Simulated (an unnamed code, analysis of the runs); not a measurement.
Computed results, one entry a study.

```
! title: linear C chain: one bond drawn out
! method: DFT PBE, plane waves, PAW; transmission of a junction in a chain (and 4 further levels or steps)
! program: the unnamed code and analysis of the runs above
! settings of one run: stretch of the bond -0.2 Å, cutoff 420 eV, 1×1×6 k-mesh, Fermi-Dirac occupations, smearing width 0.05 eV
! cost: 11 runs, 2 min in all on 4 threads of Intel Xeon Platinum 8488C (Sapphire Rapids), shared host (the runs of this entry)
! notes: The program’s warnings: xc potential rough in thin density. The lead’s cell of one atom keeps the chain straight and evenly spaced; a zigzag or dimerised form may lie lower.
! conductance, bond stretched by -0.2 Å: 1.87 G₀
! conductance, bond stretched by 0.3 Å: 1.70 G₀
! conductance, bond stretched by 0.7 Å: 0.794 G₀
! conductance, bond stretched by 1.2 Å: 0.113 G₀
! conductance, bond stretched by 1.8 Å: 0.00861 G₀
! conductance, bond stretched by 2.5 Å: 6.6e-4 G₀
! conductance, bond stretched by 3.3 Å: 4.3e-5 G₀
! conductance, bond stretched by 4.2 Å: 2.1e-6 G₀
! mean slope of −ln G over the 4 widest gaps: 3.46 per Å, one decade in 0.67 Å
CELL_PARAMETERS angstrom
7.50000 0.00000 0.00000
0.00000 7.50000 0.00000
0.00000 0.00000 20.32025
ATOMIC_POSITIONS crystal
C 0.50000 0.50000 0.00000
C 0.50000 0.50000 0.06312
C 0.50000 0.50000 0.12623
C 0.50000 0.50000 0.18935
C 0.50000 0.50000 0.25246
C 0.50000 0.50000 0.31558
C 0.50000 0.50000 0.37869
C 0.50000 0.50000 0.44181
C 0.50000 0.50000 0.49508
C 0.50000 0.50000 0.55819
C 0.50000 0.50000 0.62131
C 0.50000 0.50000 0.68442
C 0.50000 0.50000 0.74754
C 0.50000 0.50000 0.81065
C 0.50000 0.50000 0.87377
C 0.50000 0.50000 0.93688
```

[Logs are printed without paths, hosts, clocks, repeated set-up lines and the standing remarks that a program may print on its own settings, such as how far it seeks lower states.]

[Hosts, paths, dates, database ids (printed as entryN), source tags and the programs' standing remarks are cut or masked in the printed files.]
